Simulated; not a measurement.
# Calculated records

```
! title: NbAl2Tl3, from a guessed structure to a relaxed one
! method: DFT, PBE, plane-wave PAW, files of the set soft_1, scalar-relativistic, no spin, cell and ions relaxed at zero pressure; PAW set soft_1
! program: unnamed code
! settings: cutoff 420 eV, 6×6×5 k-mesh, Fermi-Dirac occupations, smearing width 0.05 eV, PAW set soft 1
! cost: 1 run, 44 s in all on 4 threads of Arm Neoverse V2, shared host (the runs of this entry)
! notes: Spin-orbit coupling is left out, which can matter for elements this heavy. The runs have no spin, and magnetism wasn’t tested.
! space group, relaxed: P-3m1
! conventional cell: a = 4.407, b = 4.407, c = 9.262 Å; α = 90.0°, β = 90.0°, γ = 120.0°
! volume per atom: 25.96 Å³ (guess 23.31)
CELL_PARAMETERS angstrom
4.40652 0.00000 0.00000
-2.20326 3.81616 0.00000
0.00000 0.00000 9.26228
ATOMIC_POSITIONS crystal
Tl 0.00000 0.00000 0.00000
Tl 0.66667 0.33333 0.24356
Tl 0.33333 0.66667 0.75644
Nb 0.00000 0.00000 0.50000
Al 0.66667 0.33333 0.60663
Al 0.33333 0.66667 0.39337
```

[Logs are printed without paths, hosts, clocks, repeated set-up lines and the standing remarks that a program may print on its own settings, such as how far it seeks lower states.]

[Hosts, paths, dates, database ids (printed as entryN), source tags and the programs' standing remarks are cut or masked in the printed files.]
